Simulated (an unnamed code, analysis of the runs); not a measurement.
# Scatterers in a Se chain started as a zigzag, part 3 of 5

Aim: how strongly do single defects scatter electrons in this chain?

unnamed code; DFT LDA, plane waves, PAW; relaxation of a chain's period (the session's first sound run).

So far. Step 3 (The wire at its relaxed period): At the computed energy nearest the Fermi level there are 2 channels a spin, and the thermal average gives 2.00 G₀. Step 4 (Relaxing the junction, 16 atoms, spin collinear, defect …): The largest force component on a free atom ends at 0.019 eV/Å, under the limit of 0.03. V ends nearest to Se at 2.27 Å and Se at 2.27 Å; its sphere holds +1.93 μB.

### 5. Transmission between the leads, 16 atoms, spin collinear, defect one Se replaced by V

This step: DFT LDA, plane waves, PAW; transmission of a junction in a chain (unnamed code).

The cell is now read as a scatterer between two semi-infinite leads, named by two sites one period apart. The scattering states in its self-consistent potential are matched to the leads' states at each energy. One point across is taken, as for a wire in vacuum.

The input, input.yaml:

```yaml
crystal:
  lattice:
    - [9.0, 0.0, 0.0]
    - [0.0, 7.5, 0.0]
    - [0.0, 0.0, 32.5784935786]
  atoms:
    - { symbol: Se, position: [0.435294992, 0.5, 0.0] }
    - { symbol: Se, position: [0.564705008, 0.5, 0.0625] }
    - { symbol: Se, position: [0.435294992, 0.5, 0.125] }
    - { symbol: Se, position: [0.564705008, 0.5, 0.1875] }
    - { symbol: Se, position: [0.435294992, 0.5, 0.25] }
    - { symbol: Se, position: [0.564705008, 0.5, 0.3125] }
    - { symbol: Se, position: [0.4617892736, 0.5, 0.3804193129] }
    - { symbol: Se, position: [0.60205509, 0.5, 0.4445986723], spin: -0.1 }
    - { symbol: V, position: [0.4453598468, 0.5, 0.499293482], spin: 1.93 }
    - { symbol: Se, position: [0.5733644002, 0.5, 0.5593241247], spin: -0.09 }
    - { symbol: Se, position: [0.435294992, 0.5, 0.625] }
    - { symbol: Se, position: [0.564705008, 0.5, 0.6875] }
    - { symbol: Se, position: [0.435294992, 0.5, 0.75] }
    - { symbol: Se, position: [0.564705008, 0.5, 0.8125] }
    - { symbol: Se, position: [0.435294992, 0.5, 0.875] }
    - { symbol: Se, position: [0.564705008, 0.5, 0.9375] }
magnetization:
  spin_polarized: true
kpoints:
  mp_grid: { grid: [1, 1, 4] }
scf:
  occupations: { method: fermi_dirac, width: 0.05 }
hamiltonian:
  xc: lda
output:
  transmission:
    e_range: [-2, 2]
    de: 0.035
    kmesh: [1, 1]
    reduced_basis: true
    leads: [[14, 0]]
  dos: { projected: true, e_range: [-4, 3] }
  write_potential: true
  write_density: true
  volumetric_format: npy
```

On the command line:

```console
dft run input.yaml --threads 4 --pin off --max-ram 8192MiB --backend cpu --events-out ev --progress --plain --runs-dir out
```

Numbers of over 12 decimals in the logs are rounded to 6 here.

Output:

```text
[...]
Crystal: 16 atoms, lattice volume = 2199.048 Å³
Basis set: ecut = 420 eV, 43027 PW (Γ)
Bands: 154, of which v1, the nominal top of the filled ones, is band 127 counted from 1 (126 counted from 0)
Symmetry: 2 space group operations
[...]
k-points: 3 of 4 (time reversal used)
[...]
Starting moments: Σ|m| = 2.12 μB on 3 of 16 sites
[...]
SCF iter  14: F=-83598.688970 eV  HF=-83598.688970 eV  |F-HF|=5.82e-11  |Δ(HF+E_count)|=  5.82e-11  Δρ=1.30e-8 (↑1.30e-8 ↓1.01e-8)  dr2=4.48e-12  dr2_m=2.08e-12  M=2.914 μB ∫|m|=4.150 μB  ethr=1.00e-12  ⟨swp⟩=1.0  Hψ=1872  notcnv=0
SCF 1 converged in 14 iterations: F = -83598.688970 eV  dr2 = 4.48e-12
[...]
transmission: 84 of 504 steps passed
transmission: 126 of 504 steps passed
[...]
transmission: 504 of 504 steps passed
WARN: The output density's exchange-correlation potential varies sharply where the density is thin. Do not read a vacuum level from v_tot or v_xc, or from such a field of the output density. On a cell that repeats whose density bears no net charge and no dipole along the vacuum's axis use v_es (v_loc + v_h of the components); under efield.dipole_correction with no amplitude use v_es + v_field, which holds any externa [...]
SCF converged after 14 iterations
an eigenvalue changed by more than its tolerance at an iteration that met the thresholds in force, so the SCF went on 1 time: the last check found none over its tolerance
Magnetization: 2.9140 μB (127.9570 up, 125.0430 down)
Absolute magnetization: 4.1179 μB (∫|ρ↑−ρ↓|, with the PAW one-centre terms)
[...]
Per-site moments (μB) at R_I (Å): [(0.033479, 0.967612), (0.017883, 0.967612), (-0.014766, 0.967612), (-0.011767, 0.967612), (0.022961, 0.967612), (0.054989, 0.967612), (0.040813, 0.989485), (-0.100418, 0.937374), (1.931475, 0.936292), (-0.094365, 0.936292), (0.054794, 0.967612), (0.051000, 0.967612), (0.029156, 0.967612), (-0.00837314, 0.967612), (-0.017079, 0.967612), (0.012645, 0.967612)]
Free energy (F): -83598.688970 eV
[...]
Internal energy: -83598.629193 eV  (E = F + TS)
E sigma→0 (E₀):  -83598.659081 eV
Entropy (-TS):   -0.059777 eV (-3.736 meV/atom)
Fermi energy:    -2.838264 eV
[...]
--- Band table (eV; the first three rows and the last of 6) ---
  k-point 0 ↑: bands = [... 123 lower, -3.5455, -3.1610, -3.1436, -2.9810, -2.9420, -2.9212, -2.5412, -2.5130, ... 23 higher]
  k-point 1 ↑: bands = [... 123 lower, -3.5472, -3.2127, -3.1903, -3.1288, -2.8966, -2.6393, -2.6266, -2.4358, ... 23 higher]
  k-point 2 ↑: bands = [... 123 lower, -3.5502, -3.3127, -3.2154, -3.1335, -2.8438, -2.6877, -2.3824, -2.3302, ... 23 higher]
  k-point 2 ↓: bands = [... 123 lower, -3.2631, -3.0561, -2.6811, -2.6478, -2.4485, -2.2894, -1.8128, -1.6017, ... 23 higher]
--- Transmission ---
  basis      : 595 plane waves across, 42 finite elements along
  points     : 1, standing for a mesh of 1 x 1
[...]
crystal 0  : Se2, at the sites [14, 0], period 4.0723 Å, over 24.43 Å; its Hamiltonian steps by up to 50.9 meV: too much for a lead, lay more layers or, if its atoms are ordered, name the step of that order
[...]
filled         : 0.1 meV over the level at which it is neutral
    channels       : 2.000000e0 up, 2.000000e0 down
[...]
junction   : crystal 0 to crystal 0, -0.32 to 28.19 Å
    transmission   : 1.288856e0 up, 2.361288e-2 down
    error estimate : 1.665704e-4 up, 5.955009e-6 down from the reduction of the transverse basis, at the most 2.809694e-3 at -1.825000 eV
    conductance    : 7.5806e13 S/m² at 300 K (7.5849e13 on every other energy)
    error estimate : 0.1 % from the energy spacing and 0.0 % from band edges of the leads and from resonances (wavevectors taken as independent; lower de), 0.0 % from the reduction of the transverse basis, 7.6 % from the steps of its leads' Hamiltonians or their offsets (lay more layers), 0.0 % from the distance to neutral
    resistance     : 4.6972e-3 Ω µm² beyond half of each lead's own
```

It took 3.6 min on 4 threads of AMD EPYC 7B13 (Zen 3), shared host; peak memory 5.7 GiB; 12 min of CPU time.

This step gave:

```yaml
energy_at_zero_smearing: -83598.6591 eV
total_moment: 2.914 μB
absolute_moment: 4.118 μB
transmission_at_the_energy_nearest_the_fermi_level_spin_up: 1.289
transmission_at_the_energy_nearest_the_fermi_level_spin_down: 0.02361
channels_at_the_energy_nearest_the_fermi_level_spin_up: 2
channels_at_the_energy_nearest_the_fermi_level_spin_down: 2
step_of_the_lead_s_hamiltonian: 50.9 meV
conductance_of_the_junction: 0.6604 G₀
```

Transmission against energy, zero at the Fermi level:

```csv
energy (eV),spin up,spin down
-2.000,1.00,0.894
-1.895,0.992,0.900
-1.790,0.929,0.882
-1.685,0.864,0.783
-1.615,0.804,0.727
-1.510,0.709,0.630
-1.440,0.537,0.516
-1.405,0.470,0.439
-1.300,0.00133,0.213
-1.195,0.0926,0.0402
-1.090,0.0990,0.0145
-0.985,0.0915,0.0104
-0.915,0.0776,0.00927
-0.810,0.0405,0.00824
-0.705,0.00653,0.00765
-0.600,0.127,0.00742
-0.495,0.542,0.00759
-0.390,0.888,0.00835
-0.320,1.03,0.00934
-0.285,0.811,0.0100
-0.215,1.09,0.0119
-0.110,1.20,0.0163
-0.005,1.29,0.0236
0.100,1.41,0.0350
0.205,1.65,0.0522
0.310,1.95,0.0769
0.415,1.80,0.110
0.485,1.66,0.139
0.590,1.01,0.194
0.695,0.979,0.267
0.800,0.972,0.358
0.905,0.965,0.462
1.010,0.960,0.573
1.115,0.956,0.686
1.185,0.955,0.757
1.290,0.955,0.856
1.395,0.959,0.942
1.500,0.965,0.997
1.605,0.970,0.686
1.710,0.967,0.261
1.815,0.937,0.716
1.885,0.883,0.820
```

Table of open channels of the lead by energy, zero at the Fermi level:

```csv
energy (eV),spin up,spin down
-2.00,2,2
-1.90,2,2
-1.79,2,2
-1.69,3,3
-1.58,3,3
-1.48,1,3
-1.37,3,3
-1.23,2,2
-1.12,2,2
-1.02,2,2
-0.92,2,2
-0.81,2,2
-0.70,2,2
-0.60,2,2
-0.49,2,2
-0.39,2,2
-0.28,2,2
-0.18,2,2
-0.07,2,2
-0.01,2,2
0.07,2,2
0.17,2,2
0.28,2,2
0.38,2,2
0.48,2,2
0.59,2,2
0.69,1,1
0.80,1,1
0.91,1,1
1.01,1,1
1.11,1,1
1.22,1,1
1.36,1,1
1.47,1,1
1.57,1,1
1.68,1,1
1.78,1,1
1.89,1,1
1.99,1,1
```

Projected DOS an atom over height of the atomic layer and energy from the Fermi level. Layers: Se Se Se Se Se Se Se Se V Se Se Se Se Se Se Se (hydrogen named only where alone); broadened by a Gaussian of 0.15 eV, since few k-points sample the long cell.

Ten even steps from '_' (0.11 states/eV) to '@' (3.70 states/eV), each cell a mean:
```
________________==______________
________________::______________
______________..++..____________
............____--______........
......::::::..__==__....::::::..
..............__++__............
__....____....__##__....____....
__....____..::__@@__::..____....
..____..____::__==__::____..____
________..__::__::__::__....____
__......--::--......::__::......
--::::::::==::::..::..::::::--::
----::--..--__::..--..--::------
..::..::__::__::..==__--..::..::
....::......__--..++__......::..
........::....==..==....::......
............--++..--::..........
..::......::::--..::::::....::..
::::..::--::..::__::::--::....::
::--------......__....::----::--
..........__....__..........::..
____________....____..__________
```
Columns: height of the atomic layer (Å) from 0 to 30.5 (not evenly spaced); rows upwards: energy from the Fermi level (eV) from -3.98 to 1.47.

Site moment by atom:

```csv
atom,site moment (μB)
Se1,0.03
Se2,0.02
Se3,-0.01
Se4,-0.01
Se5,0.02
Se6,0.05
Se7,0.04
Se8,-0.10
V9,1.93
Se10,-0.09
Se11,0.05
Se12,0.05
Se13,0.03
Se14,-0.01
Se15,-0.02
Se16,0.01
```

By hand: the program gives 7.5806 × 10^13 S/m² over the cell's cross-section of 67.50 Å² = 6.750 × 10^-19 m², so one cell conducts 5.117 × 10^-5 S. Divided by G0 = 2e²/h = 7.748 × 10^-5 S this is 0.660 G0, a resistance of 19.5 kΩ.

The conductance is 0.660 G₀, with 2 spin-up and 2 spin-down channels open in the lead. The lead's Hamiltonian steps by 50.9 meV, which the program calls too much for a lead. The largest term of the program's error estimate is 8 %.

### 6. Conductance and thermopower from T(E)

This step: Landauer integrals over the computed T(E), interpolated linearly between its energies (analysis of the runs above).

Conductance and thermopower are moments of T(E) over the thermal window; sliding the window along E stands for a gate that leaves T(E) rigid.

Numbers from this step:

```yaml
conductance_at_300_k_interpolated_from_t_e: 0.6606 G₀
thermopower_at_300_k: -5.864 μV/K
lorenz_number_over_l0: 1.008
spin_polarisation_of_the_transmission: 96.34 %
```

T(E) held rigid; rough near sharp steps of T(E). Conductance at 300 K against shift of the leads' level:

shift of the leads' level (eV), conductance at 300 K (G₀) and a bar:
```
    -1.65      0.793 ########################
    -1.55      0.678 #####################
    -1.45      0.456 ##############
    -1.40      0.376 ###########
    -1.30      0.138 ####
    -1.20      0.078 ##
    -1.10      0.058 #
    -1.05      0.055 #
    -0.95      0.047 #
    -0.85      0.032 #
    -0.75      0.015 
    -0.65      0.035 #
    -0.60      0.085 ##
    -0.50      0.261 ########
    -0.40      0.425 #############
    -0.30      0.481 ##############
    -0.20      0.553 #################
    -0.15      0.586 ##################
    -0.05      0.636 ###################
     0.05      0.689 #####################
     0.15      0.780 ########################
     0.20      0.849 ##########################
     0.30      0.979 ##############################
     0.40      0.965 ##############################
     0.50      0.842 ##########################
     0.60      0.642 ####################
     0.65      0.618 ###################
     0.75      0.645 ####################
     0.85      0.688 #####################
     0.95      0.736 ######################
     1.05      0.787 ########################
     1.10      0.813 #########################
     1.20      0.863 ##########################
     1.30      0.910 ############################
     1.40      0.950 #############################
     1.45      0.965 ##############################
     1.55      0.923 ############################
     1.65      0.647 ####################
```

T(E) held rigid; rough near sharp steps of T(E). The thermopower at 300 K by shift of the leads' level:

```csv
shift of the leads' level (eV),thermopower at 300 K (μV/K)
-1.65,8.23
-1.55,20.1
-1.45,24.5
-1.40,45.3
-1.30,59.8
-1.20,40.8
-1.10,11.1
-1.05,8.75
-0.95,17.4
-0.85,40.2
-0.75,32.3
-0.65,-141
-0.60,-112
-0.50,-52.8
-0.40,-20.5
-0.30,-4.44
-0.20,-10.2
-0.15,-7.44
-0.05,-5.52
0.05,-7.09
0.15,-11.4
0.20,-12.4
0.30,-5.03
0.40,5.49
0.50,16.4
0.60,12.5
0.65,1.40
0.75,-4.29
0.85,-4.88
0.95,-4.97
1.05,-4.77
1.10,-4.59
1.20,-4.12
1.30,-3.57
1.40,-2.56
1.45,-1.04
1.55,12.6
1.65,20.5
```

The two levels move by half the bias each and T(E) is held rigid. Current from the zero-bias T(E) against bias:

```csv
bias (V),current from the zero-bias T(E) (μA)
0.000,0
0.100,5.12
0.200,10.3
0.300,15.5
0.400,20.9
0.500,26.4
0.600,32.0
0.700,37.6
0.800,43.2
0.900,48.4
1.000,53.0
1.100,56.9
1.200,60.0
1.300,62.6
1.400,65.1
1.500,67.6
1.600,70.2
1.700,73.0
1.800,75.8
1.900,78.8
2.000,81.9
```

By hand, Mott's formula: S = −(π²k²T/3e) d ln T/dE, and π²k²T/3e = 7.33 μV/K × eV at 300 K. The computed T is 1.25 at -0.075 eV and 1.39 at +0.065 eV (both spins added), so d ln T/dE ≈ 0.746 per eV and S ≈ -5.47 μV/K, against -5.86 from the integrals.

The thermopower is -5.86 μV/K. The Lorenz ratio is 1.01, where the Wiedemann-Franz law gives 1. Moving the level by up to 0.1 eV either way gives -9.1 to -5.5 μV/K.

(Part 3 of 5 ends here.)

[Logs are printed without paths, hosts, clocks, repeated set-up lines and the standing remarks that a program may print on its own settings, such as how far it seeks lower states.]

[Hosts, paths, dates, database ids (printed as entryN), source tags and the programs' standing remarks are cut or masked in the printed files.]
